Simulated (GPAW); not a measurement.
Two runs on SnCl2 (1T monolayer).

The cell holds 3 atoms: 1 Sn and 2 Cl. Its edges and angles: a = 4.113 Å, b = 4.113 Å, c = 13.800 Å, α = 90.0°, β = 90.0°, γ = 120.0°. Vacuum lies along c.

```xyz
3
Lattice="4.1129 0.0000 0.0000 -2.0564 3.5619 0.0000 0.0000 0.0000 13.8000" Properties=species:S:1:pos:R:3
Sn    0.0000    0.0000    6.9000
Cl    0.0000    2.3746    8.4013
Cl    2.0564    1.1873    5.3987
```

The structure was relaxed with LDA. The runs that relaxed it are not among those shown.

The first (GPAW, one-shot HSE06 on LDA, PAW, 6×6×1 mesh, static) moved the gap on the mesh from 2.12 eV to 3.19 eV.

What gap does the second give (GPAW, G0W0 on LDA, PAW, 6×6×1 mesh, 152 bands, screening to 48 eV, full frequency, Hilbert transform)?

3.98 eV, that is +0.79 eV from the first. The hybrid holds a fixed share of exchange, while G0W0 computes the screening of this system.

These stock PAW sets were not made for GW.

In the G0W0 run levels were corrected at 2 k points alone, so a gap called «on the mesh» is the least over those, and an edge elsewhere would be missed.

Measured cost of this study's runs, whether or not they are used above (GPAW, SnCl2, 3 atoms, cutoff 450 eV), all on 4 MPI ranks of Arm Neoverse V1, shared host:

| run | level | k-mesh | bands | screening cutoff | frequencies | wall time |
| --- | --- | --- | --- | --- | --- | --- |
| SCF | LDA | 9×9×1 | – | – | – | 8.2 s |
| states at fixed density | LDA | 6×6×1 | 338 | – | – | 2.5 min |
| G0W0 | LDA | 6×6×1 | 152 | 48 eV | full frequency | 78 s |
| hybrid levels | HSE06 on LDA | 6×6×1 | – | – | – | 4.3 s |

Each time is that of one step. Some steps read the files of earlier runs, which need not all be listed here.

[Paths, hosts, dates, memory and timing lines, banners, echoed tables and standing remarks are left out of the program output.]

[Logs are printed without paths, hosts, clocks, repeated set-up lines and the standing remarks that a program may print on its own settings, such as how far it seeks lower states.]

[Runs of the session that timed out or met a known fault of the program may be left out.]

[Hosts, paths, dates, database ids (printed as entryN), source tags and the programs' standing remarks are cut or masked in the printed files.]
